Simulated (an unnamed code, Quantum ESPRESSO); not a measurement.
# KAgCl2 (invented, started as alpha-NaFeO2): band edges in two programs, part 4 of 5

Wanted: the same band-edge quantities of KAgCl2 (invented, started as alpha-NaFeO2) from two programs at one cell.

Quantum ESPRESSO 7.5 and the unnamed code; DFT PBE, scalar-relativistic, plane waves, GBRV ultrasoft pseudopotentials (the session's first sound run).

So far. Step 4 (Effective masses, Quantum ESPRESSO): The refined gap is 2.553 eV, within a few meV of the value on the ground-state mesh. Step 6 (Deformation potentials, Quantum ESPRESSO): One per cent more volume, by uniform scaling, moves the gap of 2.55 eV by -12 meV.

## (7) Zone-centre phonons and dielectric response, Quantum ESPRESSO

Polar scattering is set by the two dielectric constants and the longitudinal optical modes, which linear response at the zone centre gives.

This step: DFT PBE, scalar-relativistic, plane waves, GBRV ultrasoft pseudopotentials (Quantum ESPRESSO 7.5).

ph.in

```
phonons
&INPUTPH
  prefix = 'x'
  outdir = './tmp'
  fildyn = 'g.dyn'
  tr2_ph = 1.0d-16
  epsil  = .true.
/
0.000000000 0.000000000 0.000000000
```

scf.in

```
&CONTROL
  calculation = 'scf'
  prefix      = 'x'
  outdir      = './tmp'
  pseudo_dir  = './pseudo'
  tprnfor     = .true.
  tstress     = .true.
/
&SYSTEM
  ibrav       = 0
  nat         = 4
  ntyp        = 3
  ecutwfc     = 40.0
  ecutrho     = 240.0
  occupations = 'fixed'
  nbnd        = 23
/
&ELECTRONS
  conv_thr         = 1.0d-12
  mixing_beta      = 0.7
  electron_maxstep = 100
/
ATOMIC_SPECIES
 K      39.0983  K.upf
 Ag    107.8682  Ag.upf
 Cl     35.4500  Cl.upf
CELL_PARAMETERS angstrom
     2.115477599    1.221371561    6.713040759
    -2.115477599    1.221371561    6.713040759
     0.000000000   -2.442743122    6.713040759
ATOMIC_POSITIONS crystal
 K      0.000000000   0.000000000   0.000000000
 Ag     0.500000000   0.500000000   0.500000000
 Cl     0.238412762   0.238412762   0.238412762
 Cl     0.761587238   0.761587238   0.761587238
K_POINTS automatic
 6 6 6 0 0 0
```

Started as:

```
> OMP_NUM_THREADS=1 mpirun -n 4 ph.x -nk 4 -in ph.in > ph.out
```

Output:

```text
[banner, memory and clock lines left out]
Program PHONON v.7.5

     ./tmp/x.save/

     IMPORTANT: XC functional enforced from input :
     Exchange-correlation= PBE
                           (   1   4   3   4   0   0   0)
     Any further DFT definition will be discarded
     Please, verify this is what you really want

     G-vector sticks info

     negative rho (up, down):  2.952E-02 0.000E+00
     Reading collected, re-writing distributed wavefunctions in ./tmp/

     Number and degeneracy of irreps per q-point
       N         xq(1)         xq(2)         xq(3)   N irreps
       1   0.000000000   0.000000000   0.000000000       8
        1   2   1   1   1   2   2   2

     Calculation of q =    0.0000000   0.0000000   0.0000000

     phonons

     bravais-lattice index     =            0
     lattice parameter (alat)  =      13.4996  a.u.
     unit-cell volume          =     702.3011 (a.u.)^3
     number of atoms/cell      =            4
     number of atomic types    =            3
     kinetic-energy cut-off    =      40.0000  Ry
     charge density cut-off    =     240.0000  Ry
     convergence threshold     =      1.0E-16
     beta                      =       0.7000
     number of iterations used =            4
     Exchange-correlation= PBE
                           (   1   4   3   4   0   0   0)

     celldm(1)=   13.49957  celldm(2)=    0.00000  celldm(3)=    0.00000
     celldm(4)=    0.00000  celldm(5)=    0.00000  celldm(6)=    0.00000

     crystal axes: (cart. coord. in units of alat)
               a(1) = (  0.2961  0.1710  0.9397 )
               a(2) = ( -0.2961  0.1710  0.9397 )
               a(3) = (  0.0000 -0.3419  0.9397 )

     reciprocal axes: (cart. coord. in units 2 pi/alat)
               b(1) = (  1.6884  0.9748  0.3547 )
               b(2) = ( -1.6884  0.9748  0.3547 )
               b(3) = (  0.0000 -1.9496  0.3547 )

     Atoms inside the unit cell:

     Cartesian axes

     site n.  atom      mass           positions (alat units)
        1  K      39.0983   tau(    1) = (    0.00000    0.00000    0.00000  )
        2  Ag    107.8682   tau(    2) = (    0.00000    0.00000    1.40958  )
        3  Cl     35.4500   tau(    3) = (    0.00000    0.00000    0.67212  )
        4  Cl     35.4500   tau(    4) = (   -0.00000    0.00000    2.14704  )

     Computing dynamical matrix for
                    q = (   0.0000000   0.0000000   0.0000000 )

     13 Sym.Ops. (with q -> -q+G )

     G cutoff = 1107.8758  (  44127 G-vectors)     FFT grid: ( 72, 72, 72)
     G cutoff =  738.5838  (  23967 G-vectors)  smooth grid: ( 60, 60, 60)
     number of k points=    32
                       cart. coord. in units 2pi/alat
        k(    1) = (   0.0000000   0.0000000   0.0000000), wk =   0.0092593
        k(    2) = (  -0.0000000  -0.3249381   0.0591193), wk =   0.0555556
        k(    3) = (  -0.0000000  -0.6498762   0.1182386), wk =   0.0555556
        k(    4) = (   0.0000000   0.9748142  -0.1773578), wk =   0.0277778
        k(    5) = (  -0.2814046  -0.1624690   0.1182386), wk =   0.0555556
        k(    6) = (  -0.2814046  -0.4874071   0.1773578), wk =   0.1111111
        k(    7) = (  -0.2814046   1.1372833  -0.1182386), wk =   0.1111111
        k(    8) = (  -0.2814046   0.8123452  -0.0591193), wk =   0.1111111
        k(    9) = (  -0.2814046   0.4874071   0.0000000), wk =   0.0555556
        k(   10) = (  -0.5628093  -0.3249381   0.2364771), wk =   0.0555556
        k(   11) = (  -0.5628093   1.2997523  -0.0591193), wk =   0.1111111
        k(   12) = (  -0.5628093   0.9748142  -0.0000000), wk =   0.0555556
        k(   13) = (   0.8442139   0.4874071  -0.3547157), wk =   0.0277778
        k(   14) = (  -0.0000000  -0.0000000   0.1773578), wk =   0.0185185
        k(   15) = (  -0.0000000  -0.3249381   0.2364771), wk =   0.0555556
        k(   16) = (   0.0000000   1.2997523  -0.0591193), wk =   0.0555556
[...]
k(   25) = (   1.1256185  -0.0000000  -0.1773578), wk =   0.0555556
        k(   26) = (   0.8442139   0.4874071  -0.1773578), wk =   0.0555556
        k(   27) = (  -0.0000000  -0.0000000   0.3547157), wk =   0.0185185
        k(   28) = (  -0.0000000   1.6246904   0.0591193), wk =   0.0555556
        k(   29) = (  -0.0000000   1.2997523   0.1182386), wk =   0.0555556
        k(   30) = (   1.4070231   0.8123452  -0.2364771), wk =   0.0555556
        k(   31) = (   1.4070231   0.4874071  -0.1773578), wk =   0.0555556
        k(   32) = (   0.0000000   0.0000000  -0.5320735), wk =   0.0092593

     PseudoPot. # 1 for K  read from file:
     ./pseudo/K.upf
     Pseudo is Ultrasoft + core correction, Zval =  9.0
     Using radial grid of  841 points,  6 beta functions with:
                l(1) =   0
                l(2) =   0
                l(3) =   1
                l(4) =   1
                l(5) =   2
                l(6) =   2
     Q(r) pseudized with  6 coefficients,  rinner =    1.500   1.500   1.500
                                                       1.500   1.500

     PseudoPot. # 2 for Ag read from file:
     ./pseudo/Ag.upf
     Pseudo is Ultrasoft + core correction, Zval = 19.0
     Using radial grid of  887 points,  6 beta functions with:
                l(1) =   0
                l(2) =   0
                l(3) =   1
                l(4) =   1
                l(5) =   2
                l(6) =   2
     Q(r) pseudized with  6 coefficients,  rinner =    1.300   1.300   1.300
                                                       1.300   1.300

     PseudoPot. # 3 for Cl read from file:
     ./pseudo/Cl.upf
     Pseudo is Ultrasoft + core correction, Zval =  7.0
     Using radial grid of  909 points,  6 beta functions with:
                l(1) =   0
                l(2) =   0
                l(3) =   1
                l(4) =   1
                l(5) =   2
                l(6) =   2
     Q(r) pseudized with  8 coefficients,  rinner =    1.300   1.300   1.300
                                                       1.300   1.300

     Mode symmetry, D_3d (-3m)  point group:

     Electric field:
     Dielectric constant
     Born effective charges as d Force / d E

     Atomic displacements:
     There are    8 irreducible representations

     Representation     1      1 modes -  To be done

     Representation     2      2 modes -  To be done

     Representation     3      1 modes -  To be done

     Representation     4      1 modes -  To be done

     Representation     5      1 modes -  To be done

     Representation     6      2 modes -  To be done

     Representation     7      2 modes -  To be done

     Representation     8      2 modes -  To be done

     Alpha used in Ewald sum =   2.2000

[...]
Ey  (        0.00000       -1.30697       -0.00000 )
      Ez  (       -0.00000       -0.00000       -1.17364 )
           atom    4  Cl    Mean Z*:       -1.26253
      Ex  (       -1.30697       -0.00000       -0.00000 )
      Ey  (        0.00000       -1.30697        0.00000 )
      Ez  (        0.00000        0.00000       -1.17364 )

          Effective charges Sum: Mean:       -0.01802
             -0.01846        0.00000       -0.00000
             -0.00000       -0.01846        0.00000
              0.00000        0.00000       -0.01712

          Effective charges (d Force / dE) in cartesian axis with asr applied:
           atom    1  K     Mean Z*:        1.20915
      E*x (        1.09183        0.00000       -0.00000 )
      E*y (       -0.00000        1.09183       -0.00000 )
      E*z (       -0.00000       -0.00000        1.44378 )
           atom    2  Ag    Mean Z*:        1.30690
      E*x (        1.51288        0.00000        0.00000 )
      E*y (       -0.00000        1.51288        0.00000 )
      E*z (       -0.00000        0.00000        0.89494 )
           atom    3  Cl    Mean Z*:       -1.25802
      E*x (       -1.30236       -0.00000        0.00000 )
      E*y (        0.00000       -1.30236       -0.00000 )
      E*z (       -0.00000       -0.00000       -1.16936 )
           atom    4  Cl    Mean Z*:       -1.25802
      E*x (       -1.30236       -0.00000       -0.00000 )
      E*y (        0.00000       -1.30236       -0.00000 )
      E*z (        0.00000       -0.00000       -1.16936 )

     Representation #   1 mode #   1

     Self-consistent Calculation

      thresh= 1.000E-02 alpha_mix =  0.700 |ddv_scf|^2 =  3.812E-06

      thresh= 1.952E-04 alpha_mix =  0.700 |ddv_scf|^2 =  3.721E-06

      thresh= 1.929E-04 alpha_mix =  0.700 |ddv_scf|^2 =  7.717E-09

      thresh= 8.785E-06 alpha_mix =  0.700 |ddv_scf|^2 =  6.697E-10

      thresh= 2.588E-06 alpha_mix =  0.700 |ddv_scf|^2 =  1.904E-11

      thresh= 4.363E-07 alpha_mix =  0.700 |ddv_scf|^2 =  1.122E-12

      thresh= 1.059E-07 alpha_mix =  0.700 |ddv_scf|^2 =  2.340E-14

[...]
End of self-consistent calculation

     Convergence has been achieved

     Representation #   2 modes #   2   3

     Self-consistent Calculation

[...]
End of self-consistent calculation

     Convergence has been achieved

     Representation #   3 mode #   4

     Self-consistent Calculation

[...]
End of self-consistent calculation

     Convergence has been achieved

     Representation #   4 mode #   5

     Self-consistent Calculation

[...]
End of self-consistent calculation

     Convergence has been achieved

     Representation #   5 mode #   6

     Self-consistent Calculation

[...]
End of self-consistent calculation

     Convergence has been achieved

     Representation #   6 modes #   7   8

     Self-consistent Calculation

[...]
End of self-consistent calculation

     Convergence has been achieved

     Representation #   7 modes #   9  10

     Self-consistent Calculation

[...]
End of self-consistent calculation

     Convergence has been achieved

     Representation #   8 modes #  11  12

     Self-consistent Calculation

      thresh= 1.000E-02 alpha_mix =  0.700 |ddv_scf|^2 =  1.602E-07

      thresh= 4.003E-05 alpha_mix =  0.700 |ddv_scf|^2 =  2.006E-08

      thresh= 1.416E-05 alpha_mix =  0.700 |ddv_scf|^2 =  8.742E-11

      thresh= 9.350E-07 alpha_mix =  0.700 |ddv_scf|^2 =  6.777E-12

      thresh= 2.603E-07 alpha_mix =  0.700 |ddv_scf|^2 =  8.209E-14

      thresh= 2.865E-08 alpha_mix =  0.700 |ddv_scf|^2 =  3.038E-15

      thresh= 5.512E-09 alpha_mix =  0.700 |ddv_scf|^2 =  1.034E-16

      thresh= 1.017E-09 alpha_mix =  0.700 |ddv_scf|^2 =  4.061E-18

     End of self-consistent calculation

     Convergence has been achieved

     Number of q in the star =    1
     List of q in the star:
          1   0.000000000   0.000000000   0.000000000

          Dielectric constant in cartesian axis

          (       3.322551127      -0.000000000      -0.000000000 )
          (       0.000000000       3.322551128      -0.000000000 )
          (       0.000000000      -0.000000000       2.992276425 )

          Effective charges (d Force / dE) in cartesian axis without acoustic sum rule applied (asr)

           atom    1  K     Mean Z*:        1.20464
      Ex  (        1.08722        0.00000        0.00000 )
      Ey  (       -0.00000        1.08722        0.00000 )
      Ez  (       -0.00000        0.00000        1.43950 )
           atom    2  Ag    Mean Z*:        1.30240
      Ex  (        1.50826       -0.00000        0.00000 )
      Ey  (        0.00000        1.50826        0.00000 )
      Ez  (       -0.00000        0.00000        0.89067 )
           atom    3  Cl    Mean Z*:       -1.26253
      Ex  (       -1.30697       -0.00000        0.00000 )
      Ey  (        0.00000       -1.30697       -0.00000 )
      Ez  (       -0.00000       -0.00000       -1.17364 )
           atom    4  Cl    Mean Z*:       -1.26253
      Ex  (       -1.30697       -0.00000       -0.00000 )
      Ey  (        0.00000       -1.30697        0.00000 )
      Ez  (        0.00000        0.00000       -1.17364 )

          Effective charges Sum: Mean:       -0.01802
             -0.01846        0.00000       -0.00000
             -0.00000       -0.01846        0.00000
              0.00000        0.00000       -0.01712

          Effective charges (d Force / dE) in cartesian axis with asr applied:
           atom    1  K     Mean Z*:        1.20915
      E*x (        1.09183        0.00000       -0.00000 )
      E*y (       -0.00000        1.09183       -0.00000 )
      E*z (       -0.00000       -0.00000        1.44378 )
           atom    2  Ag    Mean Z*:        1.30690
      E*x (        1.51288        0.00000        0.00000 )
      E*y (       -0.00000        1.51288        0.00000 )
      E*z (       -0.00000        0.00000        0.89494 )
           atom    3  Cl    Mean Z*:       -1.25802
      E*x (       -1.30236       -0.00000        0.00000 )
      E*y (        0.00000       -1.30236       -0.00000 )
      E*z (       -0.00000       -0.00000       -1.16936 )
           atom    4  Cl    Mean Z*:       -1.25802
      E*x (       -1.30236       -0.00000       -0.00000 )
      E*y (        0.00000       -1.30236       -0.00000 )
      E*z (        0.00000       -0.00000       -1.16936 )

     Diagonalizing the dynamical matrix

     q = (    0.000000000   0.000000000   0.000000000 )

 **************************************************************************
     freq (    1) =       0.052054 [THz] =       1.736322 [cm-1]
     freq (    2) =       0.170367 [THz] =       5.682822 [cm-1]
     freq (    3) =       0.170367 [THz] =       5.682822 [cm-1]
     freq (    4) =       1.854320 [THz] =      61.853470 [cm-1]
     freq (    5) =       1.854320 [THz] =      61.853470 [cm-1]
     freq (    6) =       2.524726 [THz] =      84.215797 [cm-1]
     freq (    7) =       2.694156 [THz] =      89.867372 [cm-1]
     freq (    8) =       2.694156 [THz] =      89.867372 [cm-1]
     freq (    9) =       3.984995 [THz] =     132.925137 [cm-1]
     freq (   10) =       3.984995 [THz] =     132.925137 [cm-1]
     freq (   11) =       4.345279 [THz] =     144.942919 [cm-1]
     freq (   12) =       5.134565 [THz] =     171.270663 [cm-1]
 **************************************************************************

     Mode symmetry, D_3d (-3m)  point group:

     freq (   1-   1) =          1.7  [cm-1]   --> A_2u L_2'       I
     freq (   2-   3) =          5.7  [cm-1]   --> E_u  L_3'       I
     freq (   4-   5) =         61.9  [cm-1]   --> E_u  L_3'       I
     freq (   6-   6) =         84.2  [cm-1]   --> A_2u L_2'       I
     freq (   7-   8) =         89.9  [cm-1]   --> E_g  L_3        R
     freq (   9-  10) =        132.9  [cm-1]   --> E_u  L_3'       I
     freq (  11-  11) =        144.9  [cm-1]   --> A_2u L_2'       I
     freq (  12-  12) =        171.3  [cm-1]   --> A_1g L_1        R
```

ε∞:

```
3.32 0.00 0.00
0.00 3.32 0.00
0.00 0.00 2.99
```

Born charge (rows field, columns displacement), before the sum rule (e), principal values of the symmetric part by kind of site:

| atom | atoms with these values | low | middle | high | mean |
| --- | --- | --- | --- | --- | --- |
| K1 | 1 | 1.09 | 1.09 | 1.44 | 1.20 |
| Ag2 | 1 | 0.89 | 1.51 | 1.51 | 1.30 |
| Cl3 | 2 | -1.31 | -1.31 | -1.17 | -1.26 |

In full for Ag2:

```
1.51 0.00 0.00
0.00 1.51 0.00
0.00 0.00 0.89
```

Normalised displacements of the dynamical-matrix file; no sum rule. The modes at Γ (shares of kinetic energy by element, %):

```csv
mode,frequency (cm⁻¹),symmetry,K %,Ag %,Cl %
1,1.7,A_2u L_2' I,18,49,33
2,5.7,E_u L_3' I,18,49,33
3,5.7,E_u L_3' I,18,49,33
4,61.9,E_u L_3' I,26,50,24
5,61.9,E_u L_3' I,26,50,24
6,84.2,A_2u L_2' I,7,49,44
7,89.9,E_g L_3 R,0,0,100
8,89.9,E_g L_3 R,0,0,100
9,132.9,E_u L_3' I,56,1,44
10,132.9,E_u L_3' I,56,1,44
11,144.9,A_2u L_2' I,75,2,23
12,171.3,A_1g L_1 R,0,0,100
```

Displacements in mode 4 (61.9 cm⁻¹), the largest set to 1:
```
K1  -1.00  0.00  0.00
Ag2  0.83  0.00  0.00
Cl3 -0.71  0.00  0.00
Cl4 -0.71  0.00  0.00
```

Displacements in mode 12 (171.3 cm⁻¹), the largest set to 1:
```
K1   0.00  0.00  0.00
Ag2  0.00  0.00  0.00
Cl3  0.00  0.00 -1.00
Cl4  0.00  0.00  1.00
```

The principal values of the ε∞ are 2.99, 3.32 and 3.32. Mean Born charge (rows field, columns displacement), before the sum rule: K1 1.20, Ag2 1.30, Cl3 -1.26 e.

(Continued in part 5 of 5.)

[Launcher and loader lines and one remark on files are left out of these logs.]

[Logs are printed without paths, hosts, clocks, repeated set-up lines and the standing remarks that a program may print on its own settings, such as how far it seeks lower states.]

[Hosts, paths, dates, database ids (printed as entryN), source tags and the programs' standing remarks are cut or masked in the printed files.]
